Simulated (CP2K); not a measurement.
**Near-edge X-ray absorption of 3-formylthiophene by TDDFT**

Where do the core excitations of 3-formylthiophene lie (S L₂,₃ edge), and which settings decide that?

Calculated with CP2K 2026.2; linear-response TDDFT with core-valence separation, all-electron GAPW.

**1. Starting point**

Bond lengths: O1–C2 1.227 Å, C2–C3 1.454 Å, C3–C4 1.433 Å, C4–C5 1.377 Å, C5–S6 1.709 Å, C3–C7 1.382 Å, S6–C7 1.712 Å, C2–H8 1.103 Å, C4–H9 1.085 Å, C5–H10 1.082 Å, C7–H11 1.082 Å. Angles: O1–C2–C3 123.5°, O1–C2–H8 120.7°, C3–C2–H8 115.8°, C2–C3–C4 125.7°, C2–C3–C7 123.3°, C4–C3–C7 110.9°, C3–C4–C5 112.7°, C3–C4–H9 124.0°, C5–C4–H9 123.4°, C4–C5–S6 111.9°, C4–C5–H10 127.8°, S6–C5–H10 120.3°, C5–S6–C7 91.8°, C3–C7–S6 112.6°.

**2. Relaxing the start structure**

The start structure is a rough guess, built from the bonding pattern.

The input, run.inp:

```
&GLOBAL
  PROJECT mol
  RUN_TYPE GEO_OPT
  PRINT_LEVEL LOW
  PREFERRED_DIAG_LIBRARY SCALAPACK
&END GLOBAL
&MOTION
  &GEO_OPT
    OPTIMIZER BFGS
    MAX_ITER 60
    MAX_FORCE 6.0E-4
    MAX_DR 6.0E-3
    RMS_DR 3.0E-3
  &END GEO_OPT
&END MOTION
&FORCE_EVAL
  &DFT
    BASIS_SET_FILE_NAME BASIS_MOLOPT_UZH
    POTENTIAL_FILE_NAME POTENTIAL_UZH
    CHARGE 0
    &MGRID
      CUTOFF 320
      REL_CUTOFF 40
    &END MGRID
    &SCF
      EPS_SCF 1.0E-6
      MAX_SCF 60
    &END SCF
    &XC
      &XC_FUNCTIONAL PBE
      &END XC_FUNCTIONAL
    &END XC
  &END DFT
  &SUBSYS
    &CELL
      ABC 13 13 13
      PERIODIC XYZ
    &END CELL
    &TOPOLOGY
      &CENTER_COORDINATES
      &END CENTER_COORDINATES
    &END TOPOLOGY
    &COORD
      O    -2.353200   -1.244300    0.423300
      C    -1.860900   -0.143200    0.199600
      C    -0.434000    0.077500    0.028700
      C     0.582800   -0.930600    0.094300
      C     1.846900   -0.422800   -0.107300
      S     1.822000    1.264800   -0.376200
      C     0.117400    1.319400   -0.223300
      H    -2.498900    0.753200    0.116000
      H     0.384700   -1.980400    0.281900
      H     2.784600   -0.962000   -0.109500
      H    -0.391600    2.268400   -0.327500
    &END COORD
    &KIND O
      BASIS_SET TZV2P-MOLOPT-PBE-GTH-q6
      POTENTIAL GTH-PBE-q6
    &END KIND
    &KIND C
      BASIS_SET TZV2P-MOLOPT-PBE-GTH-q4
      POTENTIAL GTH-PBE-q4
    &END KIND
    &KIND S
      BASIS_SET TZV2P-MOLOPT-PBE-GTH-q6
      POTENTIAL GTH-PBE-q6
    &END KIND
    &KIND H
      BASIS_SET TZV2P-MOLOPT-PBE-GTH-q1
      POTENTIAL GTH-PBE-q1
    &END KIND
  &END SUBSYS
&END FORCE_EVAL
```

The run is started by

```bash
$ OMP_NUM_THREADS=2 cp2k.psmp -i run.inp -o run.out
```

Numbers of over 12 decimals in the logs are rounded to 6 here.

Log:

```text
 [... set-up and first SCF ...]
    18 DIIS/Diag.  0.95E-06    1.5     0.00000084       -57.0188835877  3.41E-13
  *** SCF run converged in    18 steps ***
  Electronic density on regular grids:        -36.0000000441       -0.0000000441
  Core density on regular grids:               35.9999999973       -0.0000000027
  Total charge density on r-space grids:       -0.0000000468
  Total charge density g-space grids:          -0.0000000468
  Overlap energy of the core charge distribution:               2.50425e-06
[...]
Total charge density on r-space grids:        0.0000000548
  Total charge density g-space grids:           0.0000000548
  Overlap energy of the core charge distribution:               2.30926e-06
  Self energy of the core charge distribution:               -137.998399
  Core Hamiltonian energy:                                     39.904266
  Hartree energy:                                              56.880172
  Exchange-correlation energy:                                -15.806103
  Total energy:                                               -57.020061
 ENERGY| Total FORCE_EVAL ( QS ) energy [hartree]            -57.020061
```

Run time: 5.2 min. Hardware: 2 threads of Arm Neoverse V1, shared host; peak memory 1.2 GiB; 8.8 min of CPU time.

The optimisation converged. Bond lengths (Å): O1–C2 1.228, C2–C3 1.468, C3–C4 1.431, C3–C7 1.388, C4–C5 1.370, C5–S6 1.728, S6–C7 1.705, C–H 1.086 to 1.118.

**3. S L₂,₃ edge, PBEh(45%), aug-cc-pVDZ**

One atom of each bonding pattern is excited: S6 (bonded to 2 C).

The input, run.inp:

```
&GLOBAL
  PROJECT mol
  RUN_TYPE ENERGY
  PRINT_LEVEL LOW
  PREFERRED_DIAG_LIBRARY SCALAPACK
&END GLOBAL
&FORCE_EVAL
  &DFT
    BASIS_SET_FILE_NAME EMSL_BASIS_SETS
    POTENTIAL_FILE_NAME POTENTIAL
    AUTO_BASIS RI_XAS MEDIUM
    CHARGE 0
    &MGRID
      CUTOFF 300
      REL_CUTOFF 50
      NGRIDS 5
    &END MGRID
    &QS
      METHOD GAPW
    &END QS
    &POISSON
      PERIODIC NONE
      PSOLVER WAVELET
    &END POISSON
    &SCF
      SCF_GUESS ATOMIC
      EPS_SCF 1.0E-07
      MAX_SCF 60
    &END SCF
    &RELATIVISTIC
      METHOD ZORA
      ZORA_TYPE MP
      TRANSFORMATION ATOM
    &END RELATIVISTIC
    &XC
      &XC_FUNCTIONAL
        &HYB_GGA_XC_PBEH
          _BETA 0.45
        &END HYB_GGA_XC_PBEH
      &END XC_FUNCTIONAL
      &HF
        FRACTION 0.45
        &MEMORY
          MAX_MEMORY 4800
        &END MEMORY
      &END HF
    &END XC
    &XAS_TDP
      &DONOR_STATES
        DEFINE_EXCITED BY_INDEX
        ATOM_LIST 6
        STATE_TYPES 2p
        N_SEARCH 11
        LOCALIZE
      &END DONOR_STATES
      TAMM_DANCOFF T
      N_EXCITED 16
      EXCITATIONS RCS_SINGLET
      EXCITATIONS RCS_TRIPLET
      SOC
      GRID S 150 200
      &KERNEL
        RI_REGION 3
        &XC_FUNCTIONAL
          &HYB_GGA_XC_PBEH
            _BETA 0.45
          &END HYB_GGA_XC_PBEH
        &END XC_FUNCTIONAL
        &EXACT_EXCHANGE
          FRACTION 0.45
        &END EXACT_EXCHANGE
      &END KERNEL
    &END XAS_TDP
    &LOCALIZE
    &END LOCALIZE
  &END DFT
  &SUBSYS
    &CELL
      ABC 14 14 14
      PERIODIC NONE
    &END CELL
    &TOPOLOGY
      &CENTER_COORDINATES
      &END CENTER_COORDINATES
    &END TOPOLOGY
    &COORD
      O    -2.393160   -1.220121    0.390791
      C    -1.859509   -0.132471    0.187668
      C    -0.415152    0.075554    0.027357
      C     0.585361   -0.944691    0.101941
      C     1.848506   -0.450528   -0.092618
      S     1.829273    1.254776   -0.368970
      C     0.131746    1.325978   -0.225595
      H    -2.476967    0.796253    0.109538
      H     0.352815   -1.989449    0.292135
      H     2.793652   -0.985086   -0.092594
      H    -0.396565    2.269785   -0.329653
    &END COORD
    &KIND O
      BASIS_SET aug-cc-pVDZ
      POTENTIAL ALL
    &END KIND
    &KIND C
      BASIS_SET aug-cc-pVDZ
      POTENTIAL ALL
    &END KIND
    &KIND S
      BASIS_SET aug-cc-pVDZ
      POTENTIAL ALL
    &END KIND
    &KIND H
      BASIS_SET aug-cc-pVDZ
      POTENTIAL ALL
    &END KIND
  &END SUBSYS
&END FORCE_EVAL
```

Log:

```text
[banner, memory and clock lines left out]
 [... set-up lines ...]
 [... banner ...]
 TOTAL NUMBERS AND MAXIMUM NUMBERS
  Total number of            - Atomic kinds:                                   4
                             - Atoms:                                         11
                             - Shell sets:                                    76
                             - Shells:                                        85
                             - Primitive Cartesian functions:                154
                             - Cartesian basis functions:                    215
                             - Spherical basis functions:                    201
  Maximum angular momentum of the orbital basis functions:                     2
 SCF PARAMETERS         Density guess:                                    ATOMIC
                        max_scf:                                              60
                        max_scf_history:                                       0
                        max_diis:                                              4
                        eps_scf:                                        1.00E-07
                        eps_scf_history:                                0.00E+00
                        eps_diis:                                       1.00E-01
                        eps_eigval:                                     1.00E-05
                        level_shift [a.u.]:                             0.000000
                        Mixing method:                           DIRECT_P_MIXING
                        No outer SCF
 Extrapolation method: initial_guess
 Number of electrons:                                                         58
 Number of occupied orbitals:                                                 29
 Number of molecular orbitals:                                                29
 Number of orbital functions:                                                201
 Number of independent orbital functions:                                    201
 SCF WAVEFUNCTION OPTIMIZATION
  Step     Update method      Time    Convergence         Total energy    Change
     1 P_Mix/Diag. 0.40E+00   23.1     3.15312970      -669.7131880757 -6.70E+02
     2 P_Mix/Diag. 0.40E+00    4.0     1.54190897      -668.6592254336  1.05E+00
     3 P_Mix/Diag. 0.40E+00    4.0     0.66640626      -668.1771370126  4.82E-01
     4 P_Mix/Diag. 0.40E+00    4.0     0.37892073      -667.9432963670  2.34E-01
     5 P_Mix/Diag. 0.40E+00    4.0     0.23487336      -667.8235396973  1.20E-01
     6 P_Mix/Diag. 0.40E+00    4.0     0.14384916      -667.7593291557  6.42E-02
     7 P_Mix/Diag. 0.40E+00    4.0     0.08714506      -667.7236601646  3.57E-02
     8 DIIS/Diag.  0.18E-02    4.0     0.07908686      -667.7033341849  2.03E-02
     9 DIIS/Diag.  0.41E-03    4.0     0.00091949      -667.6745109716  2.88E-02
    10 DIIS/Diag.  0.64E-03    4.0     0.00150014      -667.6745094302  1.54E-06
    11 DIIS/Diag.  0.20E-03    4.0     0.00056671      -667.6745116720 -2.24E-06
    12 DIIS/Diag.  0.45E-04    4.0     0.00005565      -667.6745117400 -6.79E-08
    13 DIIS/Diag.  0.19E-04    4.0     0.00001810      -667.6745117412 -1.19E-09
    14 DIIS/Diag.  0.47E-05    4.0     0.00000516      -667.6745117414 -2.14E-10
    15 DIIS/Diag.  0.16E-05    4.0     0.00000310      -667.6745117414 -1.85E-11
    16 DIIS/Diag.  0.84E-06    3.9     0.00000147      -667.6745117414 -2.39E-12
    17 DIIS/Diag.  0.32E-06    4.0     0.00000037      -667.6745117414 -5.68E-13
    18 DIIS/Diag.  0.11E-06    3.9     0.00000012      -667.6745117414  3.41E-13
    19 DIIS/Diag.  0.17E-06    4.1     0.00000013      -667.6745117414 -7.96E-13
    20 DIIS/Diag.  0.41E-07    4.0     0.00000001      -667.6745117414  6.82E-13
  *** SCF run converged in    20 steps ***
  Electronic density on regular grids:        -39.9220432738       18.0779567262
  Core density on regular grids:               58.0000000000       -0.0000000000
  Hard and soft densities (Lebedev):         -275.3763171713     -257.2983609695
  Total Rho_soft + Rho1_hard - Rho1_soft      -57.9999994757
  Total charge density (r-space):               0.0000005243
  Total Rho_soft + Rho0_soft (g-space):         0.0000006274
  Overlap energy of the core charge distribution:               9.04414e-06
  Self energy of the core charge distribution:               -396.059241
  Core Hamiltonian energy:                                   -271.514215
  Hartree energy:                                             128.643472
  Exchange-correlation energy:                                -11.315862
  Hartree-Fock Exchange energy:                               -27.238670
  GAPW| Exc from hard and soft atomic rho1:                   -23.889401
  GAPW| local Eh = 1 center integrals:                        -66.300603
  Total energy:                                              -667.674512
  !===========================================================================!
  !                              XAS TDP                                      !
  !    Starting TDDFPT driven X-rays absorption spectroscopy calculations     !
  !===========================================================================!
  # Create and initialize the XAS_TDP environment
 LOCALIZE| The spread relative to a set of orbitals is computed
 LOCALIZE| Orbitals to be localized: Those with index between          1 and       11
 LOCALIZE| Spread defined by the Berry phase operator
 LOCALIZE| Optimal unitary transformation generated by Jacobi algorithm
  XAS_TDP| Reference calculation: Restricted Closed-Shell Kohn-Sham
  XAS_TDP| Tamm-Dancoff Approximation (TDA): On
  XAS_TDP| Transition Dipole Representation: VELOCITY
  XAS_TDP| EPS_PGF_XAS: 1.0E-05 (= EPS_PGF_ORB)
  XAS_TDP| EPS_FILTER: 1.0E-10
  XAS_TDP| Radial Grid(s) Info: Kind,  na,  nr
                                   S, 150, 200
  XAS_TDP| RI Region's Radius:  3.00 Ang
  XAS_TDP| XC Kernel Functional(s) used for the kernel:
 [... set-up lines ...]
  XAS_TDP| Exact Exchange Kernel: Yes
  EXACT_EXCHANGE| Scale: 0.450
  EXACT_EXCHANGE| Potential : Coulomb
  EXACT_EXCHANGE| EPS_SCREENING: 1.0E-08
  XAS_TDP| Overlap matrix occupation:  1.00
  # Localizing core orbitals for better identification
    Spread Functional     sum_in -w_i ln(|z_in|^2)    sum_in w_i(1-|z_in|^2)
                          sum_in w_i(1-|z_in|^2)/n
    Initial Spread (Berry) :                 1.6153499434        1.6121425983
                                             0.1465584180
    Localization by iterative Jacobi rotation
    Localization  for spin   1 converged in   4162 iterations
    Spread Functional     sum_in -w_i ln(|z_in|^2)    sum_in w_i(1-|z_in|^2)
                          sum_in w_i(1-|z_in|^2)/n
    Total Spread (Berry) :                   1.3537142319        1.3517357608
                                             0.1228850692
  # Diagonalize localized MOs wrt the KS matrix in the subspace of each excited
    atom for better donor state identification.
  # Assign the relevant subset of the   11  lowest energy MOs to excited atoms
                    Associated    Associated        Distance to   MO spread (Ang^2)
  Spin  MO index    atom index     atom kind    MO center (Ang)   -w_i ln(|z_ij|^2)
     1         1             6             S          5.166E-06           3.563E-03
     1         8             6             S          1.975E-03           7.640E-02
     1         9             6             S          1.193E-04           6.825E-02
     1        10             6             S          1.879E-03           6.819E-02
     1        11             6             S          4.150E-05           6.809E-02
  # Integrating the xc kernel on the atomic grids ...
      Excited atom, natoms in RI_REGION:
                 6                    7
  # Computing the RI 3-center Coulomb integrals ...
  # Computing the RI 3-center Exchange integrals for batch    1(/   1) of 1 atoms of kind: S
  # Start of calculations for donor state of type 2p for atom   6 of kind S
    The following localized MO(s) have been associated with the donor state(s)
    based on the overlap with the components of a minimal STO basis:
                                             Spin   MO index     overlap(sum)
                                                1          9          1.56930
                                                1         10          1.45704
                                                1         11          1.23368
    The next best overlap for spin 1 is 0.01447 for MO with index    8
    Mulliken population analysis retricted to the associated MO(s) yields:
                                                  Spin  MO index     charge
                                                     1         9      1.003
                                                     1        10      1.002
                                                     1        11      1.000
    Calculations done:
    First singlet XAS excitation energy (eV):                164.527205
    First triplet XAS excitation energy (eV):                164.287390
    First SOC XAS excitation energy (eV):                    163.964417
  !===========================================================================!
  !     End of TDDFPT driven X-rays absorption spectroscopy calculations      !
  !===========================================================================!
 ENERGY| Total FORCE_EVAL ( QS ) energy [hartree]           -667.674512
```

Run time: 1.8 min. Hardware: 2 threads; peak memory 2.4 GiB.

201 basis functions. The leading line of an atom is its first one with 35 % of the strongest within 2.5 eV of its lowest line over the strength cut. The first lines with a strength over 0.0003, states within 0.01 eV together:

```tsv
atom	energy (eV)	states	strength, one atom
S6 (bonded to 2 C)	164.14	1	0.0003
	164.65	1	0.0022
	164.93	1	0.0018
	165.73	2	0.0017
	166.04	1	0.0035
	166.20	1	0.0010
	166.24	4	0.0007
```

Broadened with Gaussians of full width 0.5 eV, alike atoms added (oscillator strength per eV; rows of zeros left out):

```tsv
E (eV)	sum
164.00	0.001
164.25	0.002
164.50	0.004
164.75	0.006
165.00	0.005
165.25	0.002
165.50	0.003
165.75	0.006
166.00	0.010
166.25	0.010
166.50	0.016
166.75	0.023
167.00	0.012
167.25	0.004
167.50	0.007
167.75	0.016
168.00	0.014
168.25	0.010
168.50	0.005
168.75	0.003
169.00	0.004
169.25	0.004
169.50	0.004
169.75	0.004
170.00	0.006
170.25	0.004
170.50	0.001
170.75	0.001
171.00	0.002
```

**4. GW2X correction, S L₂,₃ edge**

Changed: GW2X switched on. The orbitals of the earlier run with this functional and basis are copied in, so most of the SCF is skipped.

run.inp, as its differences from that of step 3:

```diff
@@ -25,3 +25,3 @@
     &SCF
-      SCF_GUESS ATOMIC
+      SCF_GUESS RESTART
       EPS_SCF 1.0E-07
@@ -72,2 +72,4 @@
       &END KERNEL
+      &GW2X
+      &END GW2X
     &END XAS_TDP
```

Log:

```text
 [... SCF ...]
 Total energy:                                              -667.674512
 [...]
  # Start of calculations for donor state of type 2p for atom   6 of kind S
    The following localized MO(s) have been associated with the donor state(s)
    based on the overlap with the components of a minimal STO basis:
                                             Spin   MO index     overlap(sum)
                                                1          9          1.56930
                                                1         10          1.45704
                                                1         11          1.23368
    The next best overlap for spin 1 is 0.01447 for MO with index    8
    Mulliken population analysis retricted to the associated MO(s) yields:
                                                  Spin  MO index     charge
                                                     1         9      1.003
                                                     1        10      1.002
                                                     1        11      1.000
    - GW2X correction for donor MO with spin  1 and MO index    9:
                             iteration                convergence (eV)
                                     1                        9.102792
                                     2                        1.208233
                                     3                        0.009056
      Final GW2X shift for this donor MO (eV):   2.905826
    - GW2X correction for donor MO with spin  1 and MO index   10:
                             iteration                convergence (eV)
                                     1                        9.111483
[...]
Final GW2X shift for this donor MO (eV):   2.966786
    - GW2X correction for donor MO with spin  1 and MO index   11:
                             iteration                convergence (eV)
[...]
2                        1.226293
                                     3                        0.009372
      Final GW2X shift for this donor MO (eV):   2.957411
    Calculations done:
    First singlet XAS excitation energy (eV):                167.492818
    First triplet XAS excitation energy (eV):                167.243374
    First SOC XAS excitation energy (eV):                    166.918702
    Ionization potentials for XPS (GW2X + SOC):              172.875022
                                                             171.821050
                                                             171.728429
  !===========================================================================!
  !     End of TDDFPT driven X-rays absorption spectroscopy calculations      !
  !===========================================================================!
 ENERGY| Total FORCE_EVAL ( QS ) energy [hartree]           -665.760957
```

Elapsed: 36 s, on 2 threads; peak memory 2.5 GiB; 62 s of CPU time.

The closing ENERGY line (-665.761 Ha) differs from the SCF total energy (-667.675 Ha); it is printed after the GW2X step and isn't used here.

The lowest line over the strength cut lies at 167.08 eV, against 164.14 eV (PBEh(45%), aug-cc-pVDZ).

Core ionisation energies at this level: S6 171.73/171.82/172.88 eV; the 2p½ level lies 1.10 eV above the 2p3/2 pair.

(Part 1 of 2 ends here.)

[Banner, clock and machine lines of the logs are left out without a mark of their own.]

[Logs are printed without paths, hosts, clocks, repeated set-up lines and the standing remarks that a program may print on its own settings, such as how far it seeks lower states.]

[Hosts, paths, dates, database ids (printed as entryN), source tags and the programs' standing remarks are cut or masked in the printed files.]
